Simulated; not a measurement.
# AlN in GaN: predicting the transmission of holes through a thicker layer

How it was computed: unnamed code, plane waves with PAW datasets, PBE. A layer of AlN (zinc blende 001) is set into GaN (zinc blende 001), which serves as both leads, on a net of side 3.217 Å (strains of 0.0 % for the lead and +3.4 % for the layer, against typed lattice constants near PBE's), with spacings from relaxations of each crystal; the joins are as laid, not relaxed. T is the transmission of one spin for holes 0.15 eV into the lead's valence band (from the first grid energy with a channel), at the zone centre across the current, summed over the channels open there; d is the cell's length less the lead's stretch. The valence offset, layer less lead, is −0.72 eV between the band edges, whatever their valley.

The runs shown:

```
stack (planes)  d (Å)      T
GaN 16 / AlN 2   2.17   1.39
GaN 16 / AlN 6   6.40  0.261
GaN 16 / AlN 8   8.52  0.128
```

**Question.** A further stack, GaN 16 / AlN 10, has d = 10.64 Å. Fit T ∝ exp(−βd) to the rows shown and predict its T.

A: Take y = ln T: 0.33, −1.34 and −2.05. The means are d = 5.70 Å and y = −1.02; Σ(Δd Δy) = −7.91 and Σ(Δd)² = 20.90, so the slope is −0.378 Å⁻¹ (β = 0.378 Å⁻¹). At d = 10.64 Å, y = −1.02 − 0.378 × 4.94 = −2.89, or T = 0.0554.

**The withheld run.** The run gave T = 0.0598. The prediction is 0.926 times that, a miss under 10 %.

Caveats: The energy is tied to a grid of 0.06 eV, and to each cell's own Fermi level, so its depth in the band drifts by up to a step between stacks, which bends ln T. Semilocal functionals make gaps too small, often by an eV or more, which enters masses, offsets and β. No spin-orbit coupling. Series are chosen for lead steps under 40 meV (30 for wells), a barrier that blocks and a steady trend in the rows shown; the data set holds 236 series of this kind, and not all pass.

Wall times in the study that this comes from, which may hold more runs than are used here (PBE), all on 4 threads of Arm Neoverse V1, shared host:

| run | formula | atoms | k-mesh | cutoff | wall time |
| --- | --- | --- | --- | --- | --- |
| cell relaxation | GaN | 4 | 8×8×6 | 420 eV | 5.2 s |
| SCF and bands | GaN | 4 | 8×8×6 | 420 eV | 3.7 s |
| cell relaxation | AlN | 4 | 8×8×6 | 420 eV | 4.5 s |
| SCF and bands | AlN | 4 | 8×8×6 | 420 eV | 2.2 s |
| SCF and transmission | AlGa8N9 | 18 | 8×8×1 | 420 eV | 23 s |
| SCF and transmission | Al3Ga8N11 | 22 | 8×8×1 | 420 eV | 36 s |
| SCF and transmission | AlGa2N3 | 24 | 8×8×1 | 420 eV | 30 s |
| SCF, transmission and DOS | Al5Ga8N13 | 26 | 8×8×1 | 420 eV | 51 s |
| align-bands (post-processing) | Al5Ga8N13 | 26 | – | – | 0.09 s |
| relaxation of atoms | Al5Ga8N13 | 26 | 8×8×1 | 420 eV | 87 s |
| SCF and transmission | Al5Ga8N13 | 26 | 8×8×1 | 420 eV | 31 s |

[Logs are printed without paths, hosts, clocks, repeated set-up lines and the standing remarks that a program may print on its own settings, such as how far it seeks lower states.]
